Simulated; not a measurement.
# In2O (model cell, started as cuprite): a soft mode frozen in, part 2 of 2

Which phase does In2O (model cell, started as cuprite) fall into along its unstable mode, and how much energy does it gain?

DFT PBEsol, scalar-relativistic, plane waves, PAW.

So far, highest frequency on the path or at a solved wavevector (cm⁻¹): step 2 (phonons on a q mesh) 348. Also lowest frequency on the path (cm⁻¹): step 2 -209.

The structure was built from a prototype and need not be the compound's stable phase.

## (6) Relaxation from the frozen mode

Starting from the lowest point found, all atoms and the cell are let go, so that strain and other modes of the same symmetry can join in.

input.yaml reads:

```yaml
crystal:
  lattice:
    - [5.0239327562, 0.0, 0.0]
    - [0.0, 5.0239327562, 0.0]
    - [0.0, 0.0, 10.0478655124]
  atoms:
    - { symbol: O, position: [-0.043790395, 0.0, 0.0] }
    - { symbol: O, position: [0.043790395, 0.0, 0.5] }
    - { symbol: O, position: [0.5, 0.543790395, 0.25] }
    - { symbol: O, position: [0.5, 0.456209605, 0.75] }
    - { symbol: In, position: [0.2516277097, 0.2483722903, 0.125] }
    - { symbol: In, position: [0.2483722903, 0.2516277097, 0.625] }
    - { symbol: In, position: [0.7516277097, 0.7483722903, 0.125] }
    - { symbol: In, position: [0.7483722903, 0.7516277097, 0.625] }
    - { symbol: In, position: [0.7483722903, 0.2483722903, 0.375] }
    - { symbol: In, position: [0.7516277097, 0.2516277097, 0.875] }
    - { symbol: In, position: [0.2483722903, 0.7483722903, 0.375] }
    - { symbol: In, position: [0.2516277097, 0.7516277097, 0.875] }
kpoints:
  mp_grid: { grid: [8, 8, 4] }
hamiltonian:
  xc: pbesol
scf:
  occupations: { method: methfessel_paxton, width: 0.2 }
output:
  forces: true
  stress: true
  eigenvalues: true
relax:
  adjacent_minimum: "off"
  f_tol: 0.002
  max_steps: 120
  cell: { stress_tol: 0.03 }
```

Launch:

```console
dft run input.yaml --threads 8 --pin off --max-ram 14336MiB --backend cpu --events-out ev --progress --plain --runs-dir out
```

Numbers of over 12 decimals in the logs are rounded to 6 here.

The program printed:

```text
[...]
Crystal: 12 atoms, lattice volume = 253.607 Å³
Basis set: ecut = 420 eV, 5013 PW (Γ), exchange–correlation on 72×72×144 points (8 copies of the dense FFT grid, shifted against one another)
Bands: 77, of which v1, the nominal top of the filled ones, is band 64 counted from 1 (63 counted from 0)
Symmetry: 8 space group operations
[...]
k-points: 45 of 256 (time reversal used)
[...]
SCF iter   1: F=—  HF=-46440.365103 eV  |F-HF|=—  |Δ(HF+E_count)|=         —  Δρ=1.24e-2  dr2=3.25e-1  ethr=1.77e-3  ⟨swp⟩=7.1  Hψ=12830  notcnv=0
[...]
SCF iter   8: F=-46440.290193 eV  HF=-46440.290193 eV  |F-HF|=7.95e-9  |Δ(HF+E_count)|=   3.09e-9  S|Δr|=    0.00e0  Δρ=2.15e-6  dr2=1.22e-8  ethr=7.81e-11  ⟨swp⟩=10.1  Hψ=14332  notcnv=0
SCF 1 converged in 8 iterations: F = -46440.290193 eV  dr2 = 1.22e-8
[...]
relax step   1: F+E_penalty+E_count = -46440.29019334 eV  Δ(F+E_penalty+E_count) = +0.000e0 eV  max|allowed force component| = 2.638e-1 eV/Å  Δτ_max = 0.0000 Å  P = +1.295 GPa  Ω = 253.607 Å³  (8 SCF iters, dr2 threshold 1.00e-7 eV, accepted)
Crystal: 12 atoms, lattice volume = 256.831 Å³
Basis set: ecut = 420 eV, 5045 PW (Γ), exchange–correlation on 72×72×144 points (8 copies of the dense FFT grid, shifted against one another)
[...]
SCF iter   6: F=-46440.488047 eV  HF=-46440.488048 eV  |F-HF|=3.40e-7  |Δ(HF+E_count)|=   1.02e-6  S|Δr|=    0.00e0  Δρ=1.39e-5  dr2=8.15e-7  ethr=9.37e-10  ⟨swp⟩=8.6  Hψ=14694  notcnv=0
SCF 2 converged in 6 iterations: F = -46440.488047 eV  dr2 = 8.15e-7
[...]
relax step   2: F+E_penalty+E_count = -46440.48804745 eV  Δ(F+E_penalty+E_count) = -1.979e-1 eV  max|allowed force component| = 3.288e-1 eV/Å  Δτ_max = 0.1063 Å  P = +0.325 GPa  Ω = 256.831 Å³  energy of the carried Pulay correction = -4.928e-3 eV  (6 SCF iters, dr2 threshold 1.20e-6 eV, accepted)
Crystal: 12 atoms, lattice volume = 254.574 Å³
[...]
SCF iter   7: F=-46440.794657 eV  HF=-46440.794657 eV  |F-HF|=1.14e-7  |Δ(HF+E_count)|=   5.19e-8  S|Δr|=    0.00e0  Δρ=7.43e-6  dr2=2.42e-7  ethr=9.37e-10  ⟨swp⟩=7.6  Hψ=13794  notcnv=0
SCF 3 converged in 7 iterations: F = -46440.794657 eV  dr2 = 2.42e-7
[...]
relax step   3: F+E_penalty+E_count = -46440.79465658 eV  Δ(F+E_penalty+E_count) = -3.066e-1 eV  max|allowed force component| = 4.690e-1 eV/Å  Δτ_max = 0.1433 Å  P = +0.706 GPa  Ω = 254.574 Å³  energy of the carried Pulay correction = -1.485e-3 eV  (7 SCF iters, dr2 threshold 1.20e-6 eV, accepted)
[... from here on, the SCF cycles and remarks between the steps are left out ...]
relax step   4: F+E_penalty+E_count = -46441.09771676 eV  Δ(F+E_penalty+E_count) = -3.031e-1 eV  max|allowed force component| = 5.144e-1 eV/Å  Δτ_max = 0.1259 Å  P = +1.006 GPa  Ω = 252.927 Å³  energy of the carried Pulay correction = +1.048e-3 eV  (6 SCF iters, dr2 threshold 1.20e-6 eV, accepted)
relax step   5: F+E_penalty+E_count = -46441.54839839 eV  Δ(F+E_penalty+E_count) = -4.507e-1 eV  max|allowed force component| = 2.761e-1 eV/Å  Δτ_max = 0.1953 Å  P = -0.698 GPa  Ω = 258.222 Å³  energy of the carried Pulay correction = -7.035e-3 eV  (7 SCF iters, dr2 threshold 1.20e-6 eV, accepted)
relax step   6: F+E_penalty+E_count = -46441.71839992 eV  Δ(F+E_penalty+E_count) = -1.700e-1 eV  max|allowed force component| = 2.319e-2 eV/Å  Δτ_max = 0.1437 Å  P = -0.164 GPa  Ω = 256.841 Å³  energy of the carried Pulay correction = -4.943e-3 eV  (6 SCF iters, dr2 threshold 1.20e-6 eV, accepted)
relax step   7: F+E_penalty+E_count = -46441.74258835 eV  Δ(F+E_penalty+E_count) = -2.419e-2 eV  max|allowed force component| = 9.243e-2 eV/Å  Δτ_max = 0.0371 Å  P = +0.087 GPa  Ω = 255.185 Å³  energy of the carried Pulay correction = -2.420e-3 eV  (6 SCF iters, dr2 threshold 1.20e-6 eV, accepted)
relax step   8: F+E_penalty+E_count = -46441.75367058 eV  Δ(F+E_penalty+E_count) = -1.108e-2 eV  max|allowed force component| = 3.746e-2 eV/Å  Δτ_max = 0.0287 Å  P = +0.102 GPa  Ω = 256.078 Å³  energy of the carried Pulay correction = -3.783e-3 eV  (6 SCF iters, dr2 threshold 5.34e-7 eV, accepted)
relax step   9: F+E_penalty+E_count = -46441.75676419 eV  Δ(F+E_penalty+E_count) = -3.094e-3 eV  max|allowed force component| = 5.504e-3 eV/Å  Δτ_max = 0.0249 Å  P = +0.005 GPa  Ω = 256.000 Å³  energy of the carried Pulay correction = -3.664e-3 eV  (7 SCF iters, dr2 threshold 8.77e-8 eV, accepted)
relax step  10: F+E_penalty+E_count = -46441.75652419 eV  Δ(F+E_penalty+E_count) = +2.400e-4 eV  max|allowed force component| = 7.196e-4 eV/Å  Δτ_max = 0.0064 Å  P = -0.022 GPa  Ω = 256.268 Å³  energy of the carried Pulay correction = -4.071e-3 eV  (7 SCF iters, dr2 threshold 1.89e-9 eV, accepted)
relax step  11: F+E_penalty+E_count = -46441.80348857 eV  Δ(F+E_penalty+E_count) = -4.696e-2 eV  max|allowed force component| = 2.242e-3 eV/Å  Δτ_max = 0.0000 Å  P = +0.199 GPa  Ω = 256.268 Å³  stress off target by 3.61e-1 GPa  SCF on the basis re-selected at this cell (its energy is not comparable with the rows above)  (7 SCF iters)
relax step  12: F+E_penalty+E_count = -46441.81024666 eV  Δ(F+E_penalty+E_count) = -6.758e-3 eV  max|allowed force component| = 2.678e-3 eV/Å  Δτ_max = 0.0078 Å  P = +0.021 GPa  Ω = 257.145 Å³  energy of the carried Pulay correction = -1.406e-3 eV  (5 SCF iters, dr2 threshold 3.25e-7 eV, accepted)
relax step  13: F+E_penalty+E_count = -46441.81063518 eV  Δ(F+E_penalty+E_count) = -3.885e-4 eV  max|allowed force component| = 1.976e-3 eV/Å  Δτ_max = 0.0049 Å  P = +0.030 GPa  Ω = 257.183 Å³  energy of the carried Pulay correction = -1.482e-3 eV  (6 SCF iters, dr2 threshold 7.84e-9 eV, accepted)
relax step  14: F+E_penalty+E_count = -46441.81023418 eV  Δ(F+E_penalty+E_count) = +4.010e-4 eV  max|allowed force component| = 2.590e-3 eV/Å  Δτ_max = 0.0020 Å  P = -0.036 GPa  Ω = 257.438 Å³  energy of the carried Pulay correction = -1.882e-3 eV  (6 SCF iters, dr2 threshold 2.81e-9 eV, rejected (line search))
relax step  15: F+E_penalty+E_count = -46441.81048396 eV  Δ(F+E_penalty+E_count) = +1.512e-4 eV  max|allowed force component| = 7.186e-4 eV/Å  Δτ_max = 0.0009 Å  P = +0.001 GPa  Ω = 257.293 Å³  energy of the carried Pulay correction = -1.654e-3 eV  (7 SCF iters, accepted)
relax step  16: F+E_penalty+E_count = -46441.81343742 eV  Δ(F+E_penalty+E_count) = -2.953e-3 eV  max|allowed force component| = 8.108e-4 eV/Å  Δτ_max = 0.0000 Å  P = +0.010 GPa  Ω = 257.293 Å³  stress off target by 4.78e-2 GPa  SCF on the basis re-selected at this cell (its energy is not comparable with the rows above)  (6 SCF iters)
relax step  17: F+E_penalty+E_count = -46441.81368280 eV  Δ(F+E_penalty+E_count) = -2.454e-4 eV  max|allowed force component| = 1.633e-4 eV/Å  Δτ_max = 0.0012 Å  P = +0.002 GPa  Ω = 257.319 Å³  energy of the carried Pulay correction = -4.411e-5 eV  (6 SCF iters, dr2 threshold 5.71e-9 eV, accepted)
[...]
SCF iter   5: F=-46441.813808 eV  HF=-46441.813808 eV  |F-HF|=1.46e-11  |Δ(HF+E_count)|=  3.64e-11  S|Δr|=    0.00e0  Δρ=5.98e-8  dr2=1.86e-11  ethr=1.00e-12  ⟨swp⟩=4.0  Hψ=10331  notcnv=0
SCF 18 converged in 5 iterations: F = -46441.813808 eV  dr2 = 1.86e-11
relax step  18: F+E_penalty+E_count = -46441.81380838 eV  Δ(F+E_penalty+E_count) = -1.256e-4 eV  max|allowed force component| = 1.627e-4 eV/Å  Δτ_max = 0.0000 Å  P = +0.002 GPa  Ω = 257.319 Å³  stress off target by 1.62e-2 GPa  SCF on the basis re-selected at this cell (its energy is not comparable with the rows above)  (5 SCF iters)
[...]
SCF converged after 5 iterations
[...]
Free energy (F): -46441.813808 eV
[...]
Internal energy: -46441.808338 eV  (E = F + TS)
E sigma→0 (E₀):  -46441.812441 eV
Entropy (-TS):   -0.005470 eV (-0.456 meV/atom)
Fermi energy:    8.493199 eV
[...]
--- Forces (eV/Å), atoms counted from 1 ---
  atom   1  O      0.00003456     0.00000000    -0.00000000
  atom   2  O     -0.00003456     0.00000000     0.00000000
  atom   3  O      0.00000000    -0.00003456    -0.00000000
  atom   4  O     -0.00000000     0.00003456     0.00000000
  atom   5  In     0.00010394    -0.00010394     0.00000000
  atom   6  In     0.00016271    -0.00016271     0.00000000
  atom   7  In    -0.00016271     0.00016271     0.00000000
  atom   8  In    -0.00010394     0.00010394    -0.00000000
  atom   9  In    -0.00010394    -0.00010394     0.00000000
  atom  10  In    -0.00016271    -0.00016271    -0.00000000
  atom  11  In     0.00016271     0.00016271    -0.00000000
  atom  12  In     0.00010394     0.00010394     0.00000000
  max |Σ_I F_I| component: 4.03e-17 eV/Å
--- Stress (GPa, compression-positive) ---
        0.011137       0.000000      -0.000000
        0.000000       0.011137       0.000000
       -0.000000       0.000000      -0.016195
  P = ⅓ Tr σ = 0.0020 GPa (0.020 kbar)
--- Band table (eV; the first three rows and the last of 45) ---
  k-point 0: bands = [... 60 lower, 7.2173, 7.2173, 7.6993, 7.8681, 9.4032, 9.5243, 10.0011, 10.0011, ... 9 higher]
  k-point 1: bands = [... 60 lower, 6.9288, 7.4212, 7.8346, 8.2015, 9.4780, 9.8160, 9.8309, 10.3069, ... 9 higher]
  k-point 2: bands = [... 60 lower, 7.2098, 7.2098, 8.2319, 8.2319, 9.6527, 9.6527, 10.4711, 10.4711, ... 9 higher]
  k-point 44: bands = [... 60 lower, 7.3836, 7.3836, 7.6310, 7.6310, 8.2923, 8.2923, 10.2052, 10.2052, ... 9 higher]
--- Relaxed structure (15 steps of the walk, 14 accepted, 3 SCFs on fresh bases) ---
  F+E_penalty+E_count = -46441.81380838 eV   max|allowed force component| = 1.627e-4 eV/Å   (the final SCF, on the basis selected at the relaxed cell)
  cell:  # Å, volume = 257.3186 Å³
    - [5.413233, 0, 0.0]
    - [0, 5.413233, 0]
    - [0.0, 0, 8.781278]
  atoms:
    - { symbol: O, position: [-0.110991, 0, 0] }
    - { symbol: O, position: [0.110991, 0, 0.500000] }
    - { symbol: O, position: [0.5, 0.610991, 0.250000] }
    - { symbol: O, position: [0.5, 0.389009, 0.750000] }
    - { symbol: In, position: [0.276085, 0.223915, 0.125000] }
    - { symbol: In, position: [0.178883, 0.321117, 0.625] }
    - { symbol: In, position: [0.821117, 0.678883, 0.125000] }
    - { symbol: In, position: [0.723915, 0.776085, 0.625] }
    - { symbol: In, position: [0.723915, 0.223915, 0.375000] }
    - { symbol: In, position: [0.821117, 0.321117, 0.875] }
    - { symbol: In, position: [0.178883, 0.678883, 0.375000] }
    - { symbol: In, position: [0.276085, 0.776085, 0.875] }
```

Elapsed: 2.1 min, on 8 threads of Intel Xeon Platinum 8488C (Sapphire Rapids), shared host; peak memory 1.6 GiB; 16 min of CPU time.

The steps of the relaxation:

```tsv
step	energy less that of the first step (eV)	largest force component (eV/Å)	pressure (GPa)	volume (Å³)
1	0.0000	0.2638	1.29	253.61
2	-0.1979	0.3288	0.33	256.83
3	-0.5045	0.4690	0.71	254.57
4	-0.8075	0.5144	1.01	252.93
5	-1.2582	0.2761	-0.70	258.22
6	-1.4282	0.0232	-0.16	256.84
7	-1.4524	0.0924	0.09	255.19
8	-1.4635	0.0375	0.10	256.08
9	-1.4666	0.0055	0.00	256.00
10	-1.4663	0.0007	-0.02	256.27
11*	-1.5133	0.0022	0.20	256.27
12	-1.5201	0.0027	0.02	257.15
13	-1.5204	0.0020	0.03	257.18
14	-1.5200	0.0026	-0.04	257.44
15	-1.5203	0.0007	0.00	257.29
16*	-1.5232	0.0008	0.01	257.29
17	-1.5235	0.0002	0.00	257.32
18*	-1.5236	0.0002	0.00	257.32
```

Relaxation steps marked * repeat the geometry before them on a plane-wave basis chosen anew for their cell, so energy and pressure can jump there. Relaxation step 14 was tried and not accepted.

Forces are held to the 8 operations that the run works with; a distortion that breaks them can't arise in this run.

```tsv
cell as run	before	after	change
a (Å)	5.024	5.413	+7.7 %
b (Å)	5.024	5.413	+7.7 %
c (Å)	10.048	8.781	-12.6 %
volume (Å³/atom)	21.13	21.44	+1.5 %
```

The atoms that moved most (Å, as changes of fractional coordinates times the final cell):

```tsv
atom	dx	dy	dz	length
In7	0.376	-0.376	0.000	0.532
In10	0.376	0.376	0.000	0.532
In6	-0.376	0.376	0.000	0.532
In11	-0.376	-0.376	0.000	0.532
O3	0.000	0.364	0.000	0.364
O2	0.364	0.000	0.000	0.364
O4	0.000	-0.364	0.000	0.364
O1	-0.364	0.000	0.000	0.364
```

Final coordinates:

```xyz
12
Lattice="5.4132 0.0000 0.0000 0.0000 5.4132 0.0000 0.0000 0.0000 8.7813" Properties=species:S:1:pos:R:3 pbc="T T T"
O    -0.6008    0.0000    0.0000
O     0.6008    0.0000    4.3906
O     2.7066    3.3074    2.1953
O     2.7066    2.1058    6.5860
In    1.4945    1.2121    1.0977
In    0.9683    1.7383    5.4883
In    4.4449    3.6750    1.0977
In    3.9187    4.2011    5.4883
In    3.9187    1.2121    3.2930
In    4.4449    1.7383    7.6836
In    0.9683    3.6750    3.2930
In    1.4945    4.2011    7.6836
```

This step gave:

```
pressure        : 0.002027 GPa
volume per atom : 21.44 Å³
```

The distorted start has space group P4_322; the relaxation ends in P4_322.

## (7) What came out

| Quantity | Value |
| --- | --- |
| unstable mode of the parent | q = (0, 0, -0.5), 209i cm⁻¹ |
| depth at the lowest point sampled | 10.3 meV/atom |
| largest atomic shift at that point | 0.22 Å |
| space group reached (within 0.01 Å) | P4_322 |
| energy gained over the parent (first relaxation, on the mesh of the frozen mode) | 137 meV/atom |
| volume per atom, phase reached | 21.4 Å³ |

**Reading.** Along this mode the structure falls into P4_322, 137 meV/atom below the parent. At the parent's cell the well is 10.35 meV/atom deep on the steps tried, with its lowest point at a shift of 0.22 Å. Relaxing atoms and cell changes the gain by +126.81 meV/atom against the lowest step (energies at zero smearing). Most of the total comes from this relaxation. The modes of the phase reached were not computed on this path. Of the 6 patterns followed to their end from this parent, this one ends 252 meV/atom above the lowest, Pmma. Each path keeps the symmetry of its pattern, so a lower phase may lie along a pattern not tried. With no gap, or one that is small against the smearing, the frequencies hang on the k mesh and the smearing, most of all near Kohn anomalies. A phonon run warned that its eigensolver left some bands unconverged in a pass. The starting cell was built on a prototype and not taken from a measurement, so the phase need not exist.

[Logs are printed without paths, hosts, clocks, repeated set-up lines and the standing remarks that a program may print on its own settings, such as how far it seeks lower states.]

[Hosts, paths, dates, database ids (printed as entryN), source tags and the programs' standing remarks are cut or masked in the printed files.]
